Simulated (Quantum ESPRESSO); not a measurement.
**Band extrema and thermoelectric coefficients of LuSb (invented, zincblende type)**

How do electrons and holes move in LuSb (invented, zincblende type)? Find the band edges, their curvature and the transport coefficients against doping.

Main program and level: Quantum ESPRESSO 7.5; DFT PBEsol, scalar-relativistic, plane waves, PseudoDojo stringent norm-conserving pseudopotentials.

**1. The structure**

It takes space group F-43m (No. 216, cubic). Conventional cell: a = 7.598 Å, b = 7.598 Å, c = 7.598 Å, α = 90.00°, β = 90.00°, γ = 90.00°. Nearest to Lu lie 4 Sb at 3.29 Å. Nearest to Sb lie 4 Lu at 3.29 Å. Farther neighbours are not listed.

Coordinates:

```cif
data_structure
_symmetry_space_group_name_H-M 'F-43m'
_symmetry_Int_Tables_number 216
_cell_length_a 7.5979
_cell_length_b 7.5979
_cell_length_c 7.5979
_cell_angle_alpha 90.000
_cell_angle_beta 90.000
_cell_angle_gamma 90.000
_cell_volume 438.62
loop_
_atom_site_label
_atom_site_type_symbol
_atom_site_symmetry_multiplicity
_atom_site_Wyckoff_symbol
_atom_site_fract_x
_atom_site_fract_y
_atom_site_fract_z
_atom_site_occupancy
Lu1 Lu 4 a 0.00000 0.00000 0.00000 1
Sb1 Sb 4 d 0.25000 0.25000 0.75000 1
```

**2. A first look on a coarse mesh**

A coarse mesh with broad smearing shows cheaply whether there is a gap and how far the cell is from rest. The later settings follow from it.

The input, probe.in:

```
&CONTROL
  calculation = 'scf'
  prefix      = 'x'
  outdir      = './tmp'
  pseudo_dir  = './pseudo'
  tprnfor     = .true.
  tstress     = .true.
  verbosity   = 'high'
/
&SYSTEM
  ibrav       = 0
  nat         = 2
  ntyp        = 2
  ecutwfc     = 100.0
  occupations = 'smearing'
  smearing    = 'gaussian'
  degauss     = 0.01
/
&ELECTRONS
  conv_thr         = 1.0d-07
  mixing_beta      = 0.7
  electron_maxstep = 100
/
ATOMIC_SPECIES
 Lu    174.9668  Lu.upf
 Sb    121.7600  Sb.upf
CELL_PARAMETERS angstrom
     0.000000000    3.798960000    3.798960000
     3.798960000    0.000000000    3.798960000
     3.798960000    3.798960000    0.000000000
ATOMIC_POSITIONS crystal
 Lu     0.000000000   0.000000000   0.000000000
 Sb     0.250000000   0.250000000   0.250000000
K_POINTS automatic
 4 4 4 0 0 0
```

On the command line:

```
$ OMP_NUM_THREADS=1 mpirun -n 4 pw.x -nk 4 -in probe.in > probe.out
```

The log of the run:

```text
Program PWSCF v.7.5

     This program is part of the open-source Quantum ESPRESSO suite
     for quantum simulation of materials; please cite
         "P. Giannozzi et al., J. Phys.:Condens. Matter 21 395502 (2009);
         "P. Giannozzi et al., J. Phys.:Condens. Matter 29 465901 (2017);
         "P. Giannozzi et al., J. Chem. Phys. 152 154105 (2020);
     in publications or presentations arising from this work. More details at

     Message from routine setup:
     using ibrav=0 with symmetry is DISCOURAGED, use correct ibrav instead

     G-vector sticks info
     --------------------
     sticks:   dense  smooth     PW     G-vecs:    dense   smooth      PW
     Sum        2839    2839    769                99965    99965   14331

     Using Slab Decomposition

     bravais-lattice index     =            0
     lattice parameter (alat)  =      10.1526  a.u.
     unit-cell volume          =     739.9813 (a.u.)^3
     number of atoms/cell      =            2
     number of atomic types    =            2
     number of electrons       =        48.00
     number of Kohn-Sham states=           29
     kinetic-energy cutoff     =     100.0000  Ry
     charge density cutoff     =     400.0000  Ry
     scf convergence threshold =      1.0E-07
     mixing beta               =       0.7000
     number of iterations used =            8  plain     mixing
     Exchange-correlation= PBESOL
                           (   1   4  10   8   0   0   0)

     celldm(1)=  10.152631  celldm(2)=   0.000000  celldm(3)=   0.000000
     celldm(4)=   0.000000  celldm(5)=   0.000000  celldm(6)=   0.000000

     crystal axes: (cart. coord. in units of alat)
               a(1) = (   0.000000   0.707107   0.707107 )
               a(2) = (   0.707107   0.000000   0.707107 )
               a(3) = (   0.707107   0.707107   0.000000 )

     reciprocal axes: (cart. coord. in units 2 pi/alat)
               b(1) = ( -0.707107  0.707107  0.707107 )
               b(2) = (  0.707107 -0.707107  0.707107 )
               b(3) = (  0.707107  0.707107 -0.707107 )

     PseudoPot. # 1 for Lu read from file:
     ./pseudo/Lu.upf
     Pseudo is Norm-conserving + core correction, Zval = 25.0
     Using radial grid of 2008 points,  8 beta functions with:
                l(1) =   0
                l(2) =   0
                l(3) =   1
                l(4) =   1
                l(5) =   2
                l(6) =   2
                l(7) =   3
                l(8) =   3

     PseudoPot. # 2 for Sb read from file:
     ./pseudo/Sb.upf
     Pseudo is Norm-conserving + core correction, Zval = 23.0
     Using radial grid of 1434 points,  6 beta functions with:
                l(1) =   0
                l(2) =   0
                l(3) =   1
                l(4) =   1
                l(5) =   2
                l(6) =   2

     atomic species   valence    mass     pseudopotential
     Lu               25.00   174.96680     Lu( 1.00)
     Sb               23.00   121.76000     Sb( 1.00)

     24 Sym. Ops. (no inversion) found

                                    s                        frac. trans.

      isym =  1     identity

 cryst.   s( 1) = (     1          0          0      )
                  (     0          1          0      )
                  (     0          0          1      )

 cart.    s( 1) = (  1.0000000 -0.0000000  0.0000000 )
                  ( -0.0000000  1.0000000  0.0000000 )
                  ( -0.0000000  0.0000000  1.0000000 )

      isym =  2     180 deg rotation - cart. axis [0,0,1]

 cryst.   s( 2) = (     0          1         -1      )
                  (     1          0         -1      )
                  (     0          0         -1      )

 cart.    s( 2) = ( -1.0000000  0.0000000  0.0000000 )
                  (  0.0000000 -1.0000000  0.0000000 )
                  (  0.0000000 -0.0000000  1.0000000 )

      isym =  3     180 deg rotation - cart. axis [0,1,0]

 cryst.   s( 3) = (     0         -1          1      )
                  (     0         -1          0      )
                  (     1         -1          0      )

 cart.    s( 3) = ( -1.0000000 -0.0000000 -0.0000000 )
                  (  0.0000000  1.0000000 -0.0000000 )
                  (  0.0000000  0.0000000 -1.0000000 )

      isym =  4     180 deg rotation - cart. axis [1,0,0]

 cryst.   s( 4) = (    -1          0          0      )
                  (    -1          0          1      )
                  (    -1          1          0      )

 cart.    s( 4) = (  1.0000000  0.0000000 -0.0000000 )
                  ( -0.0000000 -1.0000000 -0.0000000 )
                  ( -0.0000000 -0.0000000 -1.0000000 )

      isym =  5     120 deg rotation - cart. axis [-1,-1,-1]

 cryst.   s( 5) = (     0          0          1      )
[...]
cart.    s( 5) = (  0.0000000  1.0000000 -0.0000000 )
[...]
isym =  6     120 deg rotation - cart. axis [-1,1,1]

 cryst.   s( 6) = (     1         -1          0      )
[...]
cart.    s( 6) = ( -0.0000000 -1.0000000 -0.0000000 )
[...]
isym =  7     120 deg rotation - cart. axis [1,1,-1]

 cryst.   s( 7) = (    -1          1          0      )
[...]
cart.    s( 7) = ( -0.0000000  1.0000000  0.0000000 )
[...]
isym =  8     120 deg rotation - cart. axis [1,-1,1]

 cryst.   s( 8) = (     0          0         -1      )
[...]
cart.    s( 8) = (  0.0000000 -1.0000000  0.0000000 )
[...]
isym =  9     120 deg rotation - cart. axis [1,1,1]

 cryst.   s( 9) = (     0          1          0      )
[...]
cart.    s( 9) = ( -0.0000000  0.0000000  1.0000000 )
[...]
isym = 10     120 deg rotation - cart. axis [-1,1,-1]

 cryst.   s(10) = (    -1          0          1      )
[...]
cart.    s(10) = (  0.0000000 -0.0000000  1.0000000 )
[...]
isym = 11     120 deg rotation - cart. axis [1,-1,-1]

 cryst.   s(11) = (     1          0         -1      )
[...]
cart.    s(11) = (  0.0000000  0.0000000 -1.0000000 )
[...]
isym = 12     120 deg rotation - cart. axis [-1,-1,1]

 cryst.   s(12) = (     0         -1          0      )
[...]
cart.    s(12) = ( -0.0000000 -0.0000000 -1.0000000 )
[...]
isym = 13     inv. 180 deg rotation - cart. axis [1,1,0]

 cryst.   s(13) = (     1          0         -1      )
[...]
-1.1569  -1.1403  -1.1403  -1.1403  -1.1110   4.2885   4.2885   4.2885
     5.7439   7.1168   7.1168   9.5234   9.5237

     occupation numbers
     1.0000   1.0000   1.0000   1.0000   1.0000   1.0000   1.0000   1.0000
     1.0000   1.0000   1.0000   1.0000   1.0000   1.0000   1.0000   1.0000
     1.0000   1.0000   1.0000   1.0000   1.0000   1.0000   1.0000   1.0000
     0.0000   0.0000   0.0000   0.0000   0.0000

          k = 0.1768 0.1768-0.1768 ( 12497 PWs)   bands (ev):

  -137.5072 -90.5162 -90.5162 -90.5162 -52.5609 -23.1026 -23.1026 -23.1012
   -22.3488 -22.3480 -22.3480 -22.3458 -22.3458  -2.9120  -1.1562  -1.1562
    -1.1553  -1.1413  -1.1413  -1.1402  -1.1142   3.3189   4.3459   4.3459
     7.0044   7.0556   7.0556   7.8453   8.8656

     occupation numbers
     1.0000   1.0000   1.0000   1.0000   1.0000   1.0000   1.0000   1.0000
     1.0000   1.0000   1.0000   1.0000   1.0000   1.0000   1.0000   1.0000
     1.0000   1.0000   1.0000   1.0000   1.0000   1.0000   1.0000   1.0000
     0.0000   0.0000   0.0000   0.0000   0.0000

          k =-0.3536-0.3536 0.3536 ( 12476 PWs)   bands (ev):

  -137.5072 -90.5162 -90.5162 -90.5162 -52.5609 -23.1021 -23.1021 -23.0993
   -22.3523 -22.3483 -22.3483 -22.3461 -22.3461  -2.7308  -1.1555  -1.1555
    -1.1520  -1.1424  -1.1424  -1.1402  -1.1206   2.7721   4.3878   4.3878
     6.6435   7.2526   7.2526   7.9419   8.1388

     occupation numbers
     1.0000   1.0000   1.0000   1.0000   1.0000   1.0000   1.0000   1.0000
[...]
0.0000   0.0000   0.0000   0.0000   0.0000

          k = 0.3536 0.0000 0.0000 ( 12455 PWs)   bands (ev):

[...]
6.5136   7.3173   7.3177   8.2575   8.3444

     occupation numbers
[...]
0.0000   0.0000   0.0000   0.0000   0.0000

          k =-0.1768-0.5303 0.5303 ( 12497 PWs)   bands (ev):

[...]
6.4676   6.8682   7.3269   7.9900   8.0489

     occupation numbers
[...]
0.0000   0.0000   0.0000   0.0000   0.0000

          k = 0.0000-0.3536 0.3536 ( 12488 PWs)   bands (ev):

[...]
6.7921   6.9365   7.2730   8.0434   8.6048

     occupation numbers
[...]
0.0000   0.0000   0.0000   0.0000   0.0000

          k =-0.7071 0.0000 0.0000 ( 12558 PWs)   bands (ev):

[...]
6.1368   6.3909   7.5456   7.6594   7.6594

     occupation numbers
[...]
1.0000   1.0000   1.0000   1.0000   1.0000   1.0000   1.0000   1.0000
     1.0000   1.0000   1.0000   1.0000   1.0000   1.0000   1.0000   1.0000
     0.0000   0.0000   0.0000   0.0000   0.0000

          k =-0.7071 0.3536 0.0000 ( 12488 PWs)   bands (ev):

  -137.5072 -90.5162 -90.5162 -90.5162 -52.5609 -23.1019 -23.1011 -23.0986
   -22.3527 -22.3494 -22.3486 -22.3474 -22.3463  -2.6114  -1.1552  -1.1551
    -1.1477  -1.1425  -1.1425  -1.1419  -1.1276   2.9391   3.7708   4.3270
     6.2404   7.0019   7.2267   7.7691   8.2271

     occupation numbers
     1.0000   1.0000   1.0000   1.0000   1.0000   1.0000   1.0000   1.0000
     1.0000   1.0000   1.0000   1.0000   1.0000   1.0000   1.0000   1.0000
     1.0000   1.0000   1.0000   1.0000   1.0000   1.0000   1.0000   1.0000
     0.0000   0.0000   0.0000   0.0000   0.0000

     the Fermi energy is     5.0346 ev

!    total energy              =    -998.41400404 Ry
     estimated scf accuracy    <       0.00000005 Ry
     smearing contrib. (-TS)   =      -0.00000000 Ry
     internal energy E=F+TS    =    -998.41400404 Ry

     The total energy is F=E-TS. E is the sum of the following terms:
     one-electron contribution =    -865.88918266 Ry
     hartree contribution      =     442.43935884 Ry
     xc contribution           =    -142.23243291 Ry
     ewald contribution        =    -432.73174731 Ry

     convergence has been achieved in   7 iterations

     Forces acting on atoms (cartesian axes, Ry/au):

     atom    1 type  1   force =     0.00000000    0.00000000    0.00000000
     atom    2 type  2   force =     0.00000000    0.00000000   -0.00000000
     The non-local contrib.  to forces
     atom    1 type  1   force =     0.00000000    0.00000000   -0.00000000
     atom    2 type  2   force =    -0.00000000   -0.00000000    0.00000000
     The ionic contribution  to forces
     atom    1 type  1   force =     0.00000000    0.00000000    0.00000000
     atom    2 type  2   force =     0.00000000   -0.00000000    0.00000000
     The local contribution  to forces
     atom    1 type  1   force =     0.00000000    0.00000000    0.00000000
     atom    2 type  2   force =    -0.00000000   -0.00000000   -0.00000000
     The core correction contribution to forces
     atom    1 type  1   force =    -0.00000000    0.00000000   -0.00000000
     atom    2 type  2   force =    -0.00000000   -0.00000000   -0.00000000
     The Hubbard contrib.    to forces
     atom    1 type  1   force =     0.00000000    0.00000000    0.00000000
     atom    2 type  2   force =     0.00000000    0.00000000    0.00000000
     The SCF correction term to forces
     atom    1 type  1   force =     0.00000000    0.00000000    0.00000000
     atom    2 type  2   force =    -0.00000000   -0.00000000   -0.00000000

     Total force =     0.000000     Total SCF correction =     0.000000

     Computing stress (Cartesian axis) and pressure

          total   stress  (Ry/bohr**3)                   (kbar)     P=      -72.56
  -0.00049328   0.00000000   0.00000000          -72.56        0.00        0.00
   0.00000000  -0.00049328   0.00000000            0.00      -72.56        0.00
   0.00000000   0.00000000  -0.00049328            0.00        0.00      -72.56

     kinetic stress (kbar)  63421.90     -0.00      0.00
                               -0.00  63421.90      0.00
                               -0.00      0.00  63421.90

     local   stress (kbar) -38566.22     -0.00      0.00
                               -0.00 -38566.22      0.00
                                0.00      0.00 -38566.22

     nonloc. stress (kbar) -18206.48      0.00      0.00
                                0.00 -18206.48      0.00
                                0.00      0.00 -18206.48

     hartree stress (kbar)  29318.34      0.00      0.00
                                0.00  29318.34      0.00
                                0.00      0.00  29318.34

     exc-cor stress (kbar)   5619.35     -0.00      0.00
                               -0.00   5619.35      0.00
                                0.00      0.00   5619.35

     corecor stress (kbar) -12984.38     -0.00      0.00
                               -0.00 -12984.38     -0.00
                                0.00     -0.00 -12984.38

     ewald   stress (kbar) -28675.06      0.00     -0.00
                                0.00 -28675.06      0.00
                               -0.00      0.00 -28675.06

     hubbard stress (kbar)      0.00      0.00      0.00
                                0.00      0.00      0.00
                                0.00      0.00      0.00

     DFT-D   stress (kbar)      0.00      0.00      0.00
[...]
XDM     stress (kbar)      0.00      0.00      0.00
[...]
dft-nl  stress (kbar)      0.00      0.00      0.00
                                0.00      0.00      0.00
                                0.00      0.00      0.00

     TS-vdW  stress (kbar)      0.00      0.00      0.00
                                0.00      0.00      0.00
                                0.00      0.00      0.00

     MDB     stress (kbar)      0.00      0.00      0.00
                                0.00      0.00      0.00
                                0.00      0.00      0.00

     3D-RISM stress (kbar)      0.00      0.00      0.00
                                0.00      0.00      0.00
                                0.00      0.00      0.00

     Writing all to output data dir ./tmp/x.save/ :
     XML data file, charge density, pseudopotentials, collected wavefunctions

   JOB DONE.
```

Wall time 19 s (4 MPI ranks of Arm Neoverse V1, shared host); peak memory 0.17 GiB; 74 s of CPU time.

A gap read on the k-mesh alone can miss the band edges.

This step gave:

```
free energy                  : -13584.1145 eV
energy per atom              : -6792.0573 eV
volume per atom              : 54.83 Å³
pressure                     : -7.256 GPa
gap on the ground-state mesh : 1.328 eV
```

The cell starts stretched (-7.3 GPa), and the mesh shows a gap of 1.33 eV.

(Part 1 of 6 ends here.)

[Launcher and loader lines and one remark on files are left out of these logs.]

[Logs are printed without paths, hosts, clocks, repeated set-up lines and the standing remarks that a program may print on its own settings, such as how far it seeks lower states.]

[Hosts, paths, dates, database ids (printed as entryN), source tags and the programs' standing remarks are cut or masked in the printed files.]
